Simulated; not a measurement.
# Random alloy of the zinc-blende GaAs-GaSb line, x = 0.875 (64 atoms): geometry optimisation

Aim: bring random alloy of the zinc-blende GaAs-GaSb line, x = 0.875 (64 atoms) to a nearby minimum of the energy and see what moves.

Calculated with an electronic-structure code; Kohn-Sham DFT, PBE, PAW (set soft_2), plane waves.

**1. The starting structure**

The cell holds 64 atoms: 32 Ga, 28 Sb and 4 As. Its edges and angles: a = 12.305 Å, b = 12.305 Å, c = 12.305 Å, α = 90.0°, β = 90.0°, γ = 90.0°. It derives from GaAs (zinc-blende GaAs-GaSb) and GaSb, repeated 2×2×2. Zinc-blende GaAs-GaSb: 64 atoms, 28 of 32 As sites given to Sb at random, cell and internal coordinates interpolated linearly between the end members (Vegard's rule); not relaxed, displaced by a Gaussian of 0.02 Å. Lattice constants are starting values near those of PBE.

What the set-up can't give: The host structure and its lattice constant were typed by rule, without a check against the phase diagram. The levels lack spin–orbit coupling, which is large for the heavy elements here.

**2. Single point at the start**

A single point comes first, to see the forces before anything moves.

Contents of input.yaml:

```yaml
crystal:
  lattice:
    - [12.305, 0.0, 0.0]
    - [0.0, 12.305, 0.0]
    - [0.0, 0.0, 12.305]
  atoms:
    - { symbol: Ga, position: [0.00264, 0.99901, 0.99914] }
    - { symbol: Sb, position: [0.12326, 0.12641, 0.12126] }
    - { symbol: Ga, position: [0.00284, 0.24876, 0.25052] }
    - { symbol: As, position: [0.12459, 0.37738, 0.37165] }
    - { symbol: Ga, position: [0.24948, 0.99938, 0.25184] }
    - { symbol: As, position: [0.37321, 0.12472, 0.37357] }
    - { symbol: Ga, position: [0.25007, 0.25095, 0.99821] }
    - { symbol: Sb, position: [0.37686, 0.37647, 0.12582] }
    - { symbol: Ga, position: [0.00146, 0.99889, 0.4998] }
    - { symbol: Sb, position: [0.12348, 0.12456, 0.62586] }
    - { symbol: Ga, position: [0.99888, 0.24936, 0.74888] }
    - { symbol: Sb, position: [0.12363, 0.37391, 0.87498] }
    - { symbol: Ga, position: [0.24818, 0.00038, 0.7527] }
    - { symbol: Sb, position: [0.37621, 0.12469, 0.87356] }
    - { symbol: Ga, position: [0.24879, 0.25275, 0.50008] }
    - { symbol: Sb, position: [0.37396, 0.37531, 0.62841] }
    - { symbol: Ga, position: [0.0002, 0.501, 0.00049] }
    - { symbol: Sb, position: [0.12443, 0.62314, 0.12443] }
    - { symbol: Ga, position: [0.99966, 0.75095, 0.25136] }
    - { symbol: Sb, position: [0.12651, 0.87546, 0.37644] }
    - { symbol: Ga, position: [0.24877, 0.50204, 0.25083] }
    - { symbol: Sb, position: [0.37452, 0.62579, 0.37488] }
    - { symbol: Ga, position: [0.25184, 0.75247, 0.00355] }
    - { symbol: Sb, position: [0.37273, 0.87265, 0.12418] }
    - { symbol: Ga, position: [0.00026, 0.50142, 0.50051] }
    - { symbol: Sb, position: [0.12171, 0.6245, 0.62635] }
    - { symbol: Ga, position: [0.00037, 0.75124, 0.74964] }
    - { symbol: Sb, position: [0.12467, 0.8753, 0.87567] }
    - { symbol: Ga, position: [0.25032, 0.50019, 0.74891] }
    - { symbol: Sb, position: [0.37561, 0.6252, 0.87684] }
    - { symbol: Ga, position: [0.25195, 0.7503, 0.49939] }
    - { symbol: Sb, position: [0.37396, 0.87569, 0.62513] }
    - { symbol: Ga, position: [0.49944, 7.0e-05, 0.99899] }
    - { symbol: As, position: [0.62613, 0.12427, 0.12699] }
    - { symbol: Ga, position: [0.50066, 0.25096, 0.24822] }
    - { symbol: Sb, position: [0.62528, 0.3762, 0.37345] }
    - { symbol: Ga, position: [0.74957, 5.0e-05, 0.24777] }
    - { symbol: Sb, position: [0.87551, 0.12638, 0.3736] }
    - { symbol: Ga, position: [0.75057, 0.24787, 0.99994] }
    - { symbol: Sb, position: [0.87237, 0.37682, 0.12566] }
    - { symbol: Ga, position: [0.49996, 0.99874, 0.50207] }
    - { symbol: As, position: [0.6282, 0.12198, 0.62701] }
    - { symbol: Ga, position: [0.50265, 0.25055, 0.74805] }
    - { symbol: Sb, position: [0.6264, 0.37471, 0.87402] }
    - { symbol: Ga, position: [0.748, 0.00089, 0.75129] }
    - { symbol: Sb, position: [0.87399, 0.12585, 0.87314] }
    - { symbol: Ga, position: [0.7513, 0.25008, 0.4997] }
    - { symbol: Sb, position: [0.87483, 0.37641, 0.62622] }
    - { symbol: Ga, position: [0.50086, 0.50022, 0.00013] }
    - { symbol: Sb, position: [0.62601, 0.62538, 0.12611] }
    - { symbol: Ga, position: [0.4995, 0.74604, 0.25169] }
    - { symbol: Sb, position: [0.62855, 0.87572, 0.37484] }
    - { symbol: Ga, position: [0.74978, 0.49981, 0.25003] }
    - { symbol: Sb, position: [0.87318, 0.62416, 0.37338] }
    - { symbol: Ga, position: [0.7504, 0.74952, 0.0008] }
    - { symbol: Sb, position: [0.87472, 0.8766, 0.12535] }
    - { symbol: Ga, position: [0.50356, 0.49692, 0.49895] }
    - { symbol: Sb, position: [0.62647, 0.62911, 0.6246] }
    - { symbol: Ga, position: [0.50007, 0.74963, 0.75216] }
    - { symbol: Sb, position: [0.62453, 0.87611, 0.87448] }
    - { symbol: Ga, position: [0.74793, 0.50051, 0.75082] }
    - { symbol: Sb, position: [0.8771, 0.62482, 0.874] }
    - { symbol: Ga, position: [0.75091, 0.75039, 0.50046] }
    - { symbol: Sb, position: [0.87488, 0.87689, 0.6256] }
kpoints:
  mp_grid: { grid: [2, 2, 2] }
hamiltonian:
  xc: pbe
scf:
  occupations: { method: fermi_dirac, width: 0.1 }
output:
  forces: true
```

Started as:

```
> dft run input.yaml --threads 6 --pin off --max-ram 102400MiB --backend cuda --events-out ev --progress --plain --runs-dir out
```

Numbers of over 12 decimals in the logs are rounded to 6 here.

Output:

```text
Engine: dft, x86_64-unknown-linux-gnu
Pseudopotentials: kind: paw
Pseudopotential: Ga, paw, valence charge 13, recommended cutoff 420 eV (normal), Ga.paw
Pseudopotential: Sb, paw, valence charge 15, recommended cutoff 420 eV (normal), Sb.paw
Pseudopotential: As, paw, valence charge 15, recommended cutoff 420 eV (normal), As.paw
[... 5 lines on functional and potentials left out ...]
concurrent solve slots: 4 of 6 are kept, ahead of what memory takes: no pass of the eigensolver takes more rounds on 4
device memory: the entry about to start is reckoned to put 23.6 GiB on a device that reports 78.6 GiB free
GPU FFT provider: cuFFT
GPU libraries: cuBLAS 13.8.2, cuFFT 12.4.0, cuSOLVER 12.3.4
Crystal: 64 atoms, lattice volume = 1863.137 Å³
Basis set: ecut = 420 eV, 36377 PW (Γ), exchange–correlation on 180×180×180 points (8 copies of the dense FFT grid, shifted against one another)
Bands: 512, of which v1, the nominal top of the filled ones, is band 448 counted from 1 (447 counted from 0)
Symmetry: 1 space group operations
Space group: P1 (ITA 1), of the structure as read, at distance tolerance 1.2e-4 Å
k-points: 8
[... 7 lines on functional and potentials left out ...]
Initial density: superposition of atomic densities (neutral atoms: chi_scale 0, normalization atom), corrected by the library's trained network
Initial wavefunctions: pseudopotential atomic-orbital guess
GPU buffer pool allocated for 729000 grid points (all kernels)
GPU transforms: local potential and band sums: pruned to the plane-wave sphere, on 90×90×90
Functional: x = pbe(κ = 0.804, μ = 0.219515), c = pbe(β = 0.066725)
SCF iter   1: F=—  HF=-322057.110981 eV  |F-HF|=—  |Δ(HF+E_count)|=         —  Δρ=1.39e-3  dr2=7.45e-2  ethr=1.77e-3  ⟨swp⟩=6.0  Hψ=15189  notcnv=0
preconditioner: auto → LDOS  [metal: Δε(μ)=0.222 eV  Ē_g=13.019 eV  σ=0.100 eV  W_gap=0.48  n_scr=460 (ndim 8)  ℏωp=20.6 eV  f_vac=0.104  D(μ)=3.28/eV (n_scr^D=6)  β→1.0]
SCF iter   2: F=—  HF=-322057.090613 eV  |F-HF|=—  |Δ(HF+E_count)|=   2.04e-2  Δρ=1.41e-3  dr2=1.15e-1  ethr=8.31e-6  ⟨swp⟩=2.0  Hψ=7093  notcnv=0  defer=7
SCF iter   3: F=—  HF=-322057.070494 eV  |F-HF|=—  |Δ(HF+E_count)|=   2.01e-2  Δρ=4.83e-4  dr2=3.32e-2  ethr=8.31e-6  ⟨swp⟩=2.9  Hψ=7495  notcnv=0  defer=7
SCF iter   4: F=—  HF=-322057.067836 eV  |F-HF|=—  |Δ(HF+E_count)|=   2.66e-3  Δρ=1.74e-4  dr2=1.00e-3  ethr=3.71e-6  ⟨swp⟩=2.0  Hψ=4575  notcnv=0  defer=7
SCF iter   5: F=—  HF=-322057.060188 eV  |F-HF|=—  |Δ(HF+E_count)|=   7.65e-3  Δρ=4.87e-5  dr2=7.11e-5  ethr=1.12e-7  ⟨swp⟩=2.0  Hψ=7475  notcnv=0  defer=7
SCF iter   6: F=—  HF=-322057.067037 eV  |F-HF|=—  |Δ(HF+E_count)|=   6.85e-3  Δρ=1.83e-5  dr2=3.19e-5  ethr=7.94e-9  ⟨swp⟩=2.0  Hψ=7534  notcnv=0  defer=1
SCF iter   7: F=—  HF=-322057.067030 eV  |F-HF|=—  |Δ(HF+E_count)|=   6.48e-6  Δρ=5.15e-6  dr2=1.46e-6  ethr=3.56e-9  ⟨swp⟩=2.0  Hψ=7451  notcnv=0  defer=1
SCF iter   8: F=-322057.067030 eV  HF=-322057.067030 eV  |F-HF|=5.95e-8  |Δ(HF+E_count)|=   3.54e-7  Δρ=1.50e-6  dr2=4.95e-8  ethr=1.12e-11  ⟨swp⟩=3.0  Hψ=14754  notcnv=0
SCF 1 converged in 8 iterations: F = -322057.067030 eV  dr2 = 4.95e-8
  greatest PAW one-centre occupation: 0.999 electrons in one spin orbital (limit 2), on the As atom at site 5 (counted from 0), in its partial waves of l = 2
SCF converged after 8 iterations
Free energy (F): -322057.067030 eV
Harris-Foulkes:  -322057.067030 eV  (|F-HF|=5.95e-8)
Internal energy: -322056.947143 eV  (E = F + TS)
E sigma→0 (E₀):  -322057.007087 eV
Entropy (-TS):   -0.119887 eV (-1.873 meV/atom)
Fermi energy:    7.283240 eV
--- Per-component energies (eV) ---
  E_band       = -8994.601038
  E_kinetic    = 9892.061505
  E_local      = -127339.581539  (includes V_loc(G=0)·N_el)
  E_nonlocal   = 21053.390409
  E_hartree    = 59173.601416
  E_xc         = -6384.731673
  E_vxc        = -4841.218499  (∫ρ·V_xc dr)
  E_paw        = -199108.043833  (= ΣΔE_a)
  E_vpaw       = -26106.462513  (= ΣTr[D̂ρ^β])
  E_aug_tail   = -0.004053  (compensation charges beyond the density's cutoff)
  E_ewald      = -79343.639376
  E_smearing   = -0.119887  (= −TS)
  E_closure    = 0.000000  (closes the sum)
  Σ components = -322057.067030   (vs F -322057.067030, Δ=0.00e0)
--- Forces (eV/Å), atoms counted from 1 ---
  atom   1  Ga    -0.43868316     0.12042596    -0.05506616
  atom   2  Sb     0.40470631    -0.10949026     0.33319750
  atom   3  Ga     0.18986675     0.74510554     0.26099522
  atom   4  As     0.05020051    -0.09302668     0.26121718
  atom   5  Ga     0.41089683     0.63176639     0.11883372
  atom   6  As     0.17965066     0.10791793     0.13003489
  atom   7  Ga     0.19035645     0.02653782     0.08283015
  atom   8  Sb    -0.32148966    -0.08755611    -0.10790640
  atom   9  Ga    -0.19467739     0.15169963    -0.02527435
  atom  10  Sb     0.15370455     0.06612741    -0.14732198
  atom  11  Ga     0.00255002     0.11043342     0.03526080
  atom  12  Sb     0.05054664     0.15043641    -0.09681235
  atom  13  Ga     0.11566308    -0.00084463    -0.20659276
  atom  14  Sb     0.02471657     0.18538891     0.04619739
[...]
atom  63  Ga     0.19318052     0.09009826    -0.06527491
  atom  64  Sb    -0.03611335    -0.04385203    -0.02814854
  max |Σ_I F_I| component: 8.13e-6 eV/Å
```

Wall time 5.1 s (1 × NVIDIA H100 80GB HBM3 with 6 threads of AMD EPYC 7R13 (Zen 3), shared host); peak memory 1.6 GiB; 10 s of CPU time.

The column dr2 measures how far the density is from self-consistency, as an energy; F and HF (Harris–Foulkes) agree once it is small.

That memory is the host's; the program planned up to 23.6 GiB on the GPU.

Read from the output:

* free energy: -322057.0670 eV
* free energy per atom: -5032.1417 eV/atom
* SCF cycles: 8
* r.m.s. force component: 0.2843 eV/Å
* longest force: 1.075 eV/Å
* Fermi energy: 7.283 eV

The r.m.s. force component of 0.28 eV/Å sets the starting point.

Length of the force by element:

| element | coordination | atoms | mean length of the force (eV/Å) | spread | least | most |
| --- | --- | --- | --- | --- | --- | --- |
| As | all | 4 | 0.312 | 0.086 | 0.247 | 0.459 |
| Ga | all | 32 | 0.510 | 0.311 | 0.101 | 1.07 |
| Sb | all | 28 | 0.323 | 0.164 | 0.0634 | 0.848 |

**3. Cell and atoms relaxed**

The cell is relaxed with the atoms, since the starting lattice needn't suit this functional.

input.yaml, as its differences from that of step 2:

```diff
@@ -15 +15,5 @@
   forces: true
+relax:
+  f_tol: 0.04
+  max_steps: 150
+  cell: {}
```

Output:

```text
[...]
GPU FFT provider: cuFFT
GPU libraries: cuBLAS 13.8.2, cuFFT 12.4.0, cuSOLVER 12.3.4
Crystal: 64 atoms, lattice volume = 1863.137 Å³
Basis set: ecut = 420 eV, 36377 PW (Γ), exchange–correlation on 180×180×180 points (8 copies of the dense FFT grid, shifted against one another)
Bands: 538, of which v1, the nominal top of the filled ones, is band 448 counted from 1 (447 counted from 0)
Symmetry: 1 space group operations
[...]
k-points: 8
[...]
GPU buffer pool allocated for 729000 grid points (all kernels)
[...]
SCF iter   1: F=—  HF=-322057.109609 eV  |F-HF|=—  |Δ(HF+E_count)|=         —  Δρ=1.38e-3  dr2=7.38e-2  ethr=1.77e-3  ⟨swp⟩=6.0  Hψ=15940  notcnv=0  defer=10
[...]
SCF iter   8: F=-322057.067030 eV  HF=-322057.067030 eV  |F-HF|=5.32e-8  |Δ(HF+E_count)|=   3.77e-7  Δρ=1.70e-6  dr2=7.33e-8  ethr=1.12e-11  ⟨swp⟩=3.0  Hψ=16097  notcnv=0
SCF 1 converged in 8 iterations: F = -322057.067030 eV  dr2 = 7.33e-8
[...]
relax step   1: F+E_penalty+E_count = -322057.06703019 eV  Δ(F+E_penalty+E_count) = +0.000e0 eV  max|allowed force component| = 1.067e0 eV/Å  Δτ_max = 0.0000 Å  P = +0.401 GPa  Ω = 1863.137 Å³  (8 SCF iters, dr2 threshold 1.00e-7 eV, accepted)
[...]
relax step   2: F+E_penalty+E_count = -322058.12170383 eV  Δ(F+E_penalty+E_count) = -1.055e0 eV  max|allowed force component| = 2.651e-1 eV/Å  Δτ_max = 0.1947 Å  P = -0.229 GPa  Ω = 1879.020 Å³  energy of the carried Pulay correction = -3.274e-3 eV  (7 SCF iters, dr2 threshold 6.40e-6 eV, accepted)
[...]
relax step   3: F+E_penalty+E_count = -322058.21082946 eV  Δ(F+E_penalty+E_count) = -8.913e-2 eV  max|allowed force component| = 1.745e-2 eV/Å  Δτ_max = 0.0369 Å  P = -0.019 GPa  Ω = 1869.880 Å³  energy of the carried Pulay correction = -1.394e-3 eV  (6 SCF iters, dr2 threshold 4.39e-6 eV, accepted)
[...]
relax step   4: F+E_penalty+E_count = -322058.21201316 eV  Δ(F+E_penalty+E_count) = -1.184e-3 eV  max|allowed force component| = 1.736e-2 eV/Å  Δτ_max = 0.0000 Å  P = -0.019 GPa  Ω = 1869.880 Å³  stress off target by 3.43e-2 GPa  SCF on the basis re-selected at this cell (its energy is not comparable with the rows above)  (7 SCF iters)
basis re-selected at this cell: Δ(F+E_penalty+E_count) = -1.184e-3 eV, ΔP = -0.000 GPa vs the last step (what re-selecting the basis moved, of the pressure what is left beyond the Pulay correction that the steps carried, after the strain that the cell walked since its last selection, [...]
SCF converged after 7 iterations
Free energy (F): -322058.212013 eV
[...]
Internal energy: -322058.085076 eV  (E = F + TS)
E sigma→0 (E₀):  -322058.148545 eV
Entropy (-TS):   -0.126937 eV (-1.983 meV/atom)
Fermi energy:    7.244437 eV
[...]
--- Forces (eV/Å), atoms counted from 1 ---
  atom   1  Ga     0.00396900     0.01736420     0.00352370
  atom   2  Sb    -0.00785646    -0.00233382    -0.00022022
  atom   3  Ga    -0.00213273    -0.01052803    -0.00026359
  atom   4  As     0.00996985     0.00983664     0.00042585
  atom   5  Ga     0.01225630     0.00588394     0.00846590
  atom   6  As    -0.00228967     0.00014808    -0.00345721
  atom   7  Ga    -0.00761991    -0.00861374    -0.00349996
  atom   8  Sb     0.00623173     0.01025843    -0.00344989
  atom   9  Ga    -0.00384778     0.00541927     0.00212681
  atom  10  Sb     0.00029594     0.00200418    -0.00003465
  atom  11  Ga     0.00338965    -0.01026607     0.00285669
  atom  12  Sb     0.00357300     0.00959512    -0.00104850
  atom  13  Ga     0.00011236     0.00462026    -0.00083160
  atom  14  Sb    -0.00194115    -0.00395220    -0.00158576
[...]
atom  63  Ga    -0.00495064    -0.00571923    -0.01579393
  atom  64  Sb    -0.00234706    -0.00678885    -0.00124600
  max |Σ_I F_I| component: 3.78e-7 eV/Å
--- Stress (GPa, compression-positive) ---
       -0.018216      -0.011750       0.007653
       -0.011750      -0.025245      -0.008268
        0.007653      -0.008268      -0.015024
  P = ⅓ Tr σ = -0.0195 GPa (-0.195 kbar)
--- Band table (eV; the first three rows and the last of 8) ---
[...]
--- Relaxed structure (3 steps of the walk, 3 accepted, 1 SCFs on fresh bases) ---
  F+E_penalty+E_count = -322058.21201316 eV   max|allowed force component| = 1.736e-2 eV/Å   (the final SCF, on the basis selected at the relaxed cell)
  cell:  # Å, volume = 1869.8803 Å³
    - [12.318143, 0.00194241, -0.000823208]
    - [0.00194241, 12.322266, 0.00126719]
    - [-0.000823208, 0.00126719, 12.319072]
  atoms:
    - { symbol: Ga, position: [-0.000116783, 1.001156, 1.000758] }
    - { symbol: Sb, position: [0.127362, 0.127155, 0.128705] }
    - { symbol: Ga, position: [0.00598907, 0.256478, 0.257325] }
    - { symbol: As, position: [0.127372, 0.372536, 0.374998] }
[...]
- { symbol: Sb, position: [0.873160, 0.877702, 0.625073] }
```

It took 14 s on 1 × NVIDIA H100 80GB HBM3 with 6 threads; peak memory 1.7 GiB; 36 s of CPU time.

That memory is the host's; the program planned up to 23.8 GiB on the GPU.

The program notes that the band table was not solved further than the SCF left it.

Step by step:

| step | energy less that of the first step (eV) | largest force component (eV/Å) | pressure (GPa) | volume (Å³) |
| --- | --- | --- | --- | --- |
| 1 | 0.0000 | 1.0666 | 0.40 | 1863.14 |
| 2 | -1.0547 | 0.2651 | -0.23 | 1879.02 |
| 3 | -1.1438 | 0.0174 | -0.02 | 1869.88 |
| 4* | -1.1450 | 0.0174 | -0.02 | 1869.88 |

Relaxation steps marked * repeat the geometry before them on a plane-wave basis chosen anew for their cell, so energy and pressure can jump there.

| cell as run | before | after | change |
| --- | --- | --- | --- |
| a (Å) | 12.305 | 12.318 | +0.1 % |
| b (Å) | 12.305 | 12.322 | +0.1 % |
| c (Å) | 12.305 | 12.319 | +0.1 % |
| α (°) | 90.00 | 89.99 | -0.0 % |
| γ (°) | 90.00 | 89.98 | -0.0 % |
| volume (Å³/atom) | 29.11 | 29.22 | +0.4 % |

The atoms that moved most (Å, as changes of fractional coordinates times the final cell):

| atom | dx | dy | dz | length |
| --- | --- | --- | --- | --- |
| Ga41 | -0.011 | 0.178 | -0.031 | 0.181 |
| Ga15 | 0.036 | -0.030 | -0.162 | 0.168 |
| Ga25 | 0.082 | -0.120 | -0.084 | 0.168 |
| Ga5 | 0.104 | 0.099 | 0.071 | 0.160 |
| Ga35 | -0.013 | -0.155 | 0.027 | 0.158 |
| Ga33 | 0.085 | 0.079 | 0.095 | 0.151 |
| Ga45 | -0.073 | 0.072 | -0.107 | 0.148 |
| Ga21 | -0.054 | -0.116 | 0.068 | 0.145 |

The relaxation changed the energy by -17.9 meV/atom, and atoms moved by 0.083 Å r.m.s., 0.18 Å at most.

**4. Local order after relaxation**

Bonds before and after, by the cutoffs listed below:

| pair | bonds before | bonds after | mean before (Å) | mean after (Å) | spread before (Å) | spread after (Å) |
| --- | --- | --- | --- | --- | --- | --- |
| Ga-Sb | 112 | 112 | 2.665 | 2.686 | 0.026 | 0.012 |
| Ga-As | 16 | 16 | 2.663 | 2.544 | 0.031 | 0.013 |

Density 5.28 g/cm³, 29.22 Å³ an atom.

g(r), total and by pair (bins of 0.2 Å):

| r (Å) | total | Ga-Ga | Ga-Sb | Ga-As | Sb-Sb | Sb-As | As-As |
| --- | --- | --- | --- | --- | --- | --- | --- |
| 2.50 | 0.90 | 0.00 | 0.00 | 14.40 | 0.00 | 0.00 | 0.00 |
| 2.70 | 5.68 | 0.00 | 12.94 | 0.00 | 0.00 | 0.00 | 0.00 |
| 2.90 | 0.00 | 0.00 | 0.00 | 0.00 | 0.00 | 0.00 | 0.00 |
| 3.10 | 0.00 | 0.00 | 0.00 | 0.00 | 0.00 | 0.00 | 0.00 |
| 3.30 | 0.00 | 0.00 | 0.00 | 0.00 | 0.00 | 0.00 | 0.00 |
| 3.50 | 0.00 | 0.00 | 0.00 | 0.00 | 0.00 | 0.00 | 0.00 |
| 3.70 | 0.00 | 0.00 | 0.00 | 0.00 | 0.00 | 0.00 | 0.00 |
| 3.90 | 0.00 | 0.00 | 0.00 | 0.00 | 0.00 | 0.00 | 0.00 |
| 4.10 | 0.38 | 1.53 | 0.00 | 0.00 | 0.00 | 0.00 | 0.00 |
| 4.30 | 5.77 | 9.84 | 0.00 | 0.00 | 12.59 | 14.95 | 15.17 |
| 4.50 | 1.23 | 3.37 | 0.00 | 0.00 | 2.04 | 0.00 | 0.00 |
| 4.70 | 0.00 | 0.00 | 0.00 | 0.00 | 0.00 | 0.00 | 0.00 |
| 4.90 | 0.46 | 0.00 | 0.98 | 0.47 | 0.00 | 0.00 | 0.00 |
| 5.10 | 4.43 | 0.00 | 8.71 | 9.82 | 0.00 | 0.00 | 0.00 |
| 5.30 | 0.46 | 0.00 | 0.99 | 0.43 | 0.00 | 0.00 | 0.00 |
| 5.50 | 0.00 | 0.00 | 0.00 | 0.00 | 0.00 | 0.00 | 0.00 |
| 5.70 | 0.00 | 0.00 | 0.00 | 0.00 | 0.00 | 0.00 | 0.00 |
| 5.90 | 0.03 | 0.12 | 0.00 | 0.00 | 0.00 | 0.00 | 0.00 |
| 6.10 | 1.31 | 2.56 | 0.00 | 0.00 | 2.76 | 2.46 | 2.52 |
| 6.30 | 0.49 | 1.00 | 0.00 | 0.00 | 0.92 | 1.03 | 2.40 |
| 6.50 | 0.36 | 0.00 | 0.71 | 0.81 | 0.00 | 0.00 | 0.00 |
| 6.70 | 2.46 | 0.00 | 4.87 | 5.43 | 0.00 | 0.00 | 0.00 |
| 6.90 | 0.26 | 0.00 | 0.60 | 0.00 | 0.00 | 0.00 | 0.00 |
| 7.10 | 0.00 | 0.00 | 0.00 | 0.00 | 0.00 | 0.00 | 0.00 |
| 7.30 | 0.13 | 0.51 | 0.00 | 0.00 | 0.00 | 0.00 | 0.00 |
| 7.50 | 3.97 | 6.91 | 0.00 | 0.00 | 8.80 | 9.80 | 6.57 |
| 7.70 | 0.80 | 2.38 | 0.00 | 0.00 | 0.94 | 0.46 | 0.00 |
| 7.90 | 1.48 | 0.00 | 3.00 | 2.67 | 0.00 | 0.00 | 0.00 |

Bonds by pair of elements; cutoffs follow the first minimum of g(r), held within bounds set by covalent radii, and pairs that aren't listed don't count as bonded:

| pair A-B | cutoff (Å) | bonds | mean length (Å) | spread (Å) | shortest (Å) | B about A | A about B |
| --- | --- | --- | --- | --- | --- | --- | --- |
| Ga-Sb | 3.12 | 112 | 2.69 | 0.012 | 2.66 | 3.5 | 4 |
| Ga-As | 2.98 | 16 | 2.54 | 0.013 | 2.53 | 0.5 | 4 |

How many atoms have how many bonded neighbours:

| element | mean | 4 |
| --- | --- | --- |
| As | 4 | 4 |
| Ga | 4 | 32 |
| Sb | 4 | 28 |

Bond angles, per cent of each kind in bins of 5°:

| angle (°) | Ga-Sb-Ga | Sb-Ga-Sb | As-Ga-Sb | Ga-As-Ga |
| --- | --- | --- | --- | --- |
| 100–105 | 0.0 | 1.4 | 0.0 | 0.0 |
| 105–110 | 70.2 | 72.8 | 23.8 | 75.0 |
| 110–115 | 29.8 | 25.9 | 76.2 | 25.0 |

Bond angles (no mean is given where the spread exceeds 20°):

| angle | count | mean (°) | spread (°) |
| --- | --- | --- | --- |
| Ga-Sb-Ga | 168 | 110 | 1.4 |
| Sb-Ga-Sb | 147 | 109 | 1.4 |
| As-Ga-Sb | 42 | 111 | 1.4 |
| Ga-As-Ga | 24 | 110 | 1.4 |
| As-Ga-As | 3 | 114 | 0.4 |

Rings of the network by King's shortest-path rule, up to 12 atoms, one path for each pair of neighbours; H, halogens, alkali and alkaline-earth atoms are left out, and the last column divides by all other atoms, bonded or not:

| ring size (atoms) | rings | per network atom |
| --- | --- | --- |
| 6 | 127 | 1.98 |

With the cutoffs above, all As atoms have 4, all Ga atoms have 4 and all Sb atoms have 4 bonded neighbours. The Ga-Sb-Ga angle averages 110° with a spread of 1.4°. All rings counted have 6 atoms.

(Part 1 of 2 ends here.)

[Logs are printed without paths, hosts, clocks, repeated set-up lines and the standing remarks that a program may print on its own settings, such as how far it seeks lower states.]

[Hosts, paths, dates, database ids (printed as entryN), source tags and the programs' standing remarks are cut or masked in the printed files.]
